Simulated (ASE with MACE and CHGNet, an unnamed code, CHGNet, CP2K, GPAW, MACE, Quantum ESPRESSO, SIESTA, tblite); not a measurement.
# Machine-learned potentials on random packing of Na45P55 (at. %) (65 atoms): settings against a plane-wave reference

Aim: run random packing of Na45P55 (at. %) (65 atoms) in machine-learned potentials and see how near its forces come to a plane-wave reference.

Program: ASE with MACE and CHGNet. Level of theory: the method is named at each step. Results are calculated unless marked as measured.

## (1) Set-up

The cell holds 65 atoms: 29 Na and 36 P. Its edges and angles: a = 11.120 Å, b = 11.120 Å, c = 11.120 Å, α = 90.0°, β = 90.0°, γ = 90.0°. 65 atoms (29 Na, 36 P) packed at random in a cube at 2.15 g/cm³ and pushed apart as soft spheres; a start for melting by ab initio MD, not an equilibrated structure. Then every atom was moved at random, 0.05 Å r.m.s. a Cartesian component.

The yardstick, on the same geometry:

| Item | Value |
| --- | --- |
| method | Kohn-Sham DFT, PBE, SSSP efficiency 1.3.0 pseudopotentials, plane waves (Quantum ESPRESSO 7.5); sssp-pbe-1.3.0-efficiency, cutoffs 45/360 Ry, Γ point |
| r.m.s. force component | 0.7847 eV/Å |
| longest force | 2.947 eV/Å |
| pressure | 3.152 GPa |
| time | 2.7 min on 4 MPI ranks of Arm Neoverse V1, shared host |
| CPU time | 11 min |

## (2) MACE MP-0b2 small potential

Method: machine-learned interatomic potential MACE MP-0b2 small, trained on PBE(+U) plane-wave data.

run.py

```python
import numpy as np
from ase.io import read
import mlip  # loads the published weights by name

atoms = read("structure.xyz")
atoms.calc = mlip.calc("mace-mp-0b2-small")
energy = atoms.get_potential_energy()
forces = atoms.get_forces()
print(f"energy {energy:.6f} eV")
print("forces (eV/A)")
for i, (a, f) in enumerate(zip(atoms, forces)):
    print(f"{i:4d} {a.symbol:2s} {f[0]:10.5f} {f[1]:10.5f} {f[2]:10.5f}")
stress = -atoms.get_stress(voigt=False) * 160.21766
print("stress (GPa, compression positive)")
for row in stress:
    print(" ".join(f"{x:10.4f}" for x in row))
```

structure.xyz

```xyz
65
Lattice="11.11950 0.00000 0.00000 0.00000 11.11950 0.00000 0.00000 0.00000 11.11950" Properties=species:S:1:pos:R:3 pbc="T T T"
Na 10.77546 8.66354 0.47436
Na 4.80418 0.28655 6.80591
Na 10.49369 0.71209 0.35471
Na 2.33509 11.10126 2.16808
Na 6.15253 8.28036 2.13061
Na 8.01694 3.42447 10.89188
Na 9.86366 3.52210 8.49886
Na 4.56611 3.46317 2.04855
Na 1.15910 9.09842 4.27245
Na 1.43909 1.41785 8.24389
Na 2.20689 0.71587 5.07561
Na 9.02459 1.89209 2.48043
Na 4.08453 9.97786 4.13523
Na 5.32224 3.83589 10.53195
Na 8.00871 0.22795 5.54429
Na 0.44133 2.01986 3.46072
Na 10.70152 0.11108 5.13499
Na 3.57692 10.67550 10.77135
Na 4.05517 7.50911 5.19181
Na 6.59119 8.92518 5.38328
Na 0.30301 6.49034 3.71013
Na 5.84497 5.57721 5.78347
Na 1.46355 9.92838 6.97871
Na 3.42670 8.61583 1.62489
Na 10.04725 10.36871 2.62543
Na 9.41166 7.61441 9.42500
Na 1.45465 9.44946 9.69520
Na 7.80922 0.19593 0.45267
Na 7.12437 3.96110 3.06287
P 5.52750 9.10743 9.99721
P 2.34666 2.68625 10.42620
P 5.12509 0.85298 2.53636
P 5.50237 7.84103 7.36044
P 7.76241 3.27925 5.57042
P 7.38035 6.04089 8.95531
P 10.06493 10.11541 9.52452
P 8.39467 1.25150 8.73659
P 7.85393 8.73448 0.12843
P 10.76078 3.60761 5.85620
P 4.81007 1.18968 9.33382
P 3.39756 2.45819 6.80725
P 8.56524 7.93287 3.82622
P 2.97791 4.50462 9.58156
P 1.99384 2.43473 1.43886
P 8.27502 5.70530 6.56473
P 10.20981 4.23442 3.07365
P 4.93672 5.10819 8.33540
P 3.70391 9.50006 8.43281
P 5.14288 2.07412 5.00544
P 2.91442 4.63416 6.51225
P 8.23054 6.25717 2.47131
P 7.46497 10.28787 3.31784
P 4.07596 5.42865 3.77752
P 1.36014 5.56475 0.64004
P 10.35893 0.13633 7.78621
P 6.60654 2.04710 6.98749
[... 5 atom lines left out ...]
P 10.00344 6.23726 0.87221
P 5.42609 5.73333 1.46911
P 1.72052 6.44420 6.07314
P 2.28028 4.52797 2.62965
```

The run is started by

```bash
OMP_NUM_THREADS=1 python run.py > output.txt
```

Output:

```text
energy -214.550156 eV
forces (eV/A)
   0 Na    0.46971   -0.22373    0.43919
   1 Na   -0.20749   -1.63129    0.51013
   2 Na    1.16894    0.76740   -0.80886
   3 Na   -0.33241    0.38896    0.06024
   4 Na   -0.08621    0.10621    0.07582
   5 Na   -0.00973    0.44373   -0.29930
   6 Na   -0.96705   -0.76054    0.30482
   7 Na   -0.27621   -1.90571    0.20350
   8 Na   -0.04161   -0.79807   -0.06389
   9 Na    0.39707    0.60540    0.37431
  10 Na    0.99471    1.08404    0.08626
  11 Na   -0.88376    0.38623    0.56071
  12 Na    0.95230    0.69164   -0.14484
  13 Na    0.35333   -0.38238    0.12698
  14 Na   -0.02164    0.55583    0.87947
  15 Na    0.23471    1.00760   -0.05413
  16 Na   -0.84754    0.18797    0.59737
  17 Na    0.02562    0.67299    0.76248
  18 Na   -0.87396    0.15356    0.27849
  19 Na    0.90916   -0.22932    0.11715
  20 Na   -0.25943   -0.14402   -0.59923
  21 Na   -0.27010   -0.59472   -0.21385
  22 Na    0.56098   -0.57900    0.05037
  23 Na    0.03581   -1.35160   -0.06354
[...]
57 P     1.11166    1.16215    1.47147
  58 P     0.56814    0.19685    0.36158
  59 P    -0.11170   -1.13638   -1.03098
  60 P     0.18421    0.89273   -1.48373
  61 P     0.03734   -1.21665    0.79545
  62 P     0.00325    0.72788    1.60781
  63 P    -1.13899    0.41661    1.25370
  64 P    -1.12680    0.62331   -0.24485
stress (GPa, compression positive)
    1.4173     0.9064    -0.3606
    0.9064     3.0478    -0.4068
   -0.3606    -0.4068     1.4548
```

Banners, paths, timers and routine set-up lines are dropped from the logs unmarked, and long logs keep their key lines alone; longer cuts are marked.

Against the reference:

```
r.m.s. force component                  : 0.7796 eV/Å
r.m.s. difference of force components   : 276.2 meV/Å
longest difference of force vectors     : 1164 meV/Å
force difference over r.m.s. force      : 35.19 %
slope of forces against the reference's : 0.9316
correlation of force components         : 0.9377
pressure                                : 1.973 GPa
pressure difference                     : -1.179 GPa
```

Length of the force difference by element (eV/Å):

| element | atoms | mean | most |
| --- | --- | --- | --- |
| Na | 29 | 0.27 | 0.66 |
| P | 36 | 0.54 | 1.2 |

The surroundings of Na5, picked at random, nearest first, numbered as they follow in the input and with coordinates relative to it.

```csv
atom,x,y,z,distance (Å),Fx,Fy,Fz (eV/Å)
Na5,0.00,0.00,0.00,0.00,-0.09,0.11,0.08
P38,1.70,0.45,-2.00,2.67,-0.43,-0.14,-0.81
P52,1.31,2.01,1.19,2.68,-0.08,0.03,-0.71
P63,-0.73,-2.55,-0.66,2.73,0.00,0.73,1.61
Na24,-2.73,0.34,-0.51,2.79,0.04,-1.35,-0.06
P51,2.08,-2.02,0.34,2.92,1.15,0.33,-0.30
P42,2.41,-0.35,1.70,2.97,0.39,0.09,-0.41
Na13,-2.07,1.70,2.00,3.34,0.95,0.69,-0.14
Na20,0.44,0.64,3.25,3.34,0.91,-0.23,0.12
P30,-0.63,0.83,-3.25,3.41,0.30,-0.52,-0.32
```

Atoms are counted from 1 here, from 0 in the log.

Forces lie 35 % from the reference's.

## (3) MACE MPA-0 medium potential

Method: machine-learned interatomic potential MACE MPA-0 medium, trained on PBE(+U) plane-wave data.

Edit run.py of step 2 so:

```diff
@@ -5,3 +5,3 @@
 atoms = read("structure.xyz")
-atoms.calc = mlip.calc("mace-mp-0b2-small")
+atoms.calc = mlip.calc("mace-mpa-0-medium")
 energy = atoms.get_potential_energy()
```

structure.xyz is that of step 2.

Output:

```text
energy -205.701613 eV
forces (eV/A)
   0 Na    0.49425   -0.24247    0.65794
   1 Na    0.11590   -1.37215    0.45534
   2 Na    1.02438    0.67112   -0.73767
   3 Na   -0.18282    0.04469    0.07174
   4 Na   -0.02605   -0.21245   -0.21387
   5 Na   -0.19787    0.50379   -0.43535
   6 Na   -0.18129   -0.25500    0.12174
   7 Na    0.10677   -1.61978    0.05452
   8 Na   -0.19938   -0.94586   -0.07621
   9 Na    0.26478    0.72805    0.35039
  10 Na    0.83471    0.92818   -0.03792
  11 Na   -0.83790    0.22412    0.67126
  12 Na    0.80121    0.56648    0.08724
  13 Na    0.27437   -0.41322    0.15539
  14 Na    0.07006    0.65340    0.97696
  15 Na    0.33530    0.77928    0.19541
  16 Na   -0.75935    0.24238    0.32365
  17 Na    0.06077    0.63986    1.06698
  18 Na   -0.90660    0.27936    0.41962
  19 Na    0.81837   -0.17520    0.18781
  20 Na   -0.34275   -0.07750   -0.11838
  21 Na   -0.21559   -1.04918   -0.23957
  22 Na    0.66767   -0.27839   -0.11458
  23 Na   -0.00963   -1.19584   -0.06034
[...]
57 P     0.88807    1.25114    1.19205
  58 P    -0.11692   -0.03298   -0.25420
  59 P    -0.24203   -1.63885   -0.87943
  60 P     0.36631    0.70552   -1.03616
  61 P    -0.53342   -1.31640    0.55939
  62 P    -0.01310    1.01133    1.16166
  63 P    -0.76973    0.06949    0.87893
  64 P    -1.02318    0.78040    0.06710
stress (GPa, compression positive)
    2.4755     0.8194    -0.1838
    0.8194     3.9926    -0.3388
   -0.1838    -0.3388     2.2773
```

Against the reference:

```yaml
r_m_s_force_component: 0.7884 eV/Å
r_m_s_difference_of_force_components: 188.2 meV/Å
longest_difference_of_force_vectors: 623.3 meV/Å
force_difference_over_r_m_s_force: 23.98 %
slope_of_forces_against_the_reference_s: 0.9759
correlation_of_force_components: 0.9714
pressure: 2.915 GPa
pressure_difference: -0.2372 GPa
```

Against the first run (35 %), the force difference from the reference is 24 %.

## (4) CHGNet 0.3.0 potential

Method: machine-learned interatomic potential CHGNet 0.3.0, trained on PBE(+U) plane-wave data.

Edit run.py of step 3 so:

```diff
@@ -5,3 +5,3 @@
 atoms = read("structure.xyz")
-atoms.calc = mlip.calc("mace-mpa-0-medium")
+atoms.calc = mlip.calc("chgnet-0.3.0")
 energy = atoms.get_potential_energy()
```

structure.xyz is that of step 3.

Output:

```text
CHGNet v0.3.0 initialized with 412,525 parameters
CHGNet will run on cpu
energy -214.646988 eV
forces (eV/A)
   0 Na    0.69517   -0.47506    1.00515
   1 Na    0.13347   -2.11746    0.51998
   2 Na    1.23246    0.72127   -0.92795
   3 Na   -0.12524    0.16070   -0.52027
   4 Na   -0.02415   -0.18164   -0.09739
   5 Na   -0.42047    0.47076   -0.29972
   6 Na   -0.50485   -1.03228    0.20711
   7 Na   -0.16355   -1.64234   -0.08421
   8 Na   -0.32482   -1.53326    0.06536
   9 Na    0.06718    0.52411    0.49110
  10 Na    1.15314    1.67756    0.27622
  11 Na   -1.05133    0.11641    0.61379
  12 Na    1.31234    0.56747    0.10216
  13 Na    0.14331   -0.39375    0.09871
  14 Na   -0.04563    0.66896    0.99536
  15 Na    0.19454    1.01941    0.34927
  16 Na   -1.05479    0.47014    0.55647
  17 Na   -0.20986    0.76541    1.18240
  18 Na   -0.83174    0.25409    0.30994
  19 Na    0.69796   -0.12420    0.25502
  20 Na   -0.24477   -0.19941   -0.09937
  21 Na    0.27060   -0.84134   -0.07134
  22 Na    0.70740   -0.15522   -0.27947
  23 Na    0.03132   -1.40541   -0.06280
[...]
57 P     1.06834    1.79573    2.27024
  58 P     0.71665   -0.13417    0.29096
  59 P    -0.61632   -1.88131   -1.28833
  60 P     0.57007    1.32556   -1.66944
  61 P    -0.23126   -1.91780    0.96342
  62 P    -0.52711    0.78914    2.21274
  63 P    -1.22678    0.64419    0.86556
  64 P    -1.09518    0.43785   -0.62841
stress (GPa, compression positive)
    2.9016     0.9094    -0.0079
    0.9094     3.9421    -0.2902
   -0.0079    -0.2902     2.4016
```

Compared with the plane-wave run:

```
r.m.s. force component                  : 0.9482 eV/Å
r.m.s. difference of force components   : 357 meV/Å
longest difference of force vectors     : 1392 meV/Å
force difference over r.m.s. force      : 45.5 %
slope of forces against the reference's : 1.126
correlation of force components         : 0.9323
pressure                                : 3.082 GPa
pressure difference                     : -0.0705 GPa
```

Against the first run (35 %), the force difference from the reference is 45 %.

## (5) Side by side

Differences are against the plane-wave reference, forces as r.m.s. over components; share is that over the reference's r.m.s. force, slope the least-squares factor from reference forces to these. Total energies of different programs have different zeros and aren't compared.

```csv
run,"Δ force, r.m.s. (meV/Å)",share (%),slope,Δ pressure (GPa),cores,CPU time,memory (GiB)
reference,-,-,-,-,4,11 min,3.2
MACE MP-0b2 small potential,276,35.2,0.932,-1.18,1,-,-
MACE MPA-0 medium potential,188,24.0,0.976,-0.237,1,-,-
CHGNet 0.3.0 potential,357,45.5,1.126,-0.0705,1,-,-
```

CPU time is summed over cores on a shared host, where runs went side by side, so it is rough. Memory under MPI is the largest rank's times the ranks.

## (6) Summary of results

```
nearest in forces : MACE MPA-0 medium potential, 24 %
```

Machine-learned potentials differ by 24 % (MACE MPA-0 medium potential) to 45 % (CHGNet 0.3.0 potential); they were trained on other programs' data. The reference's pressure holds the uncorrected Pulay stress of its 45 Ry basis, so small pressure differences, and their order, may be the reference's own error. The electron count is odd in QE PBE, sssp-1.3.0-efficiency, 45/360 Ry, and they have no spin polarisation, so the unpaired electron is spread evenly over both spins. Machine-learned potentials mimic data converged in k, so the reference's own k-point error enters their differences. The reference's pressure of 3.2 GPa belongs to a cell and atoms that aren't relaxed at this level. The electronic-structure runs sample only Γ, in a cell whose shortest periodic width is 11 Å, which is coarse for a cell with partly filled levels.

[Also dropped from logs without a mark: logging warnings of Python, and SIESTA's first energy breakdown and zero terms.]

[Logs are printed without paths, hosts, clocks, repeated set-up lines and the standing remarks that a program may print on its own settings, such as how far it seeks lower states.]

[Hosts, paths, dates, database ids (printed as entryN), source tags and the programs' standing remarks are cut or masked in the printed files.]
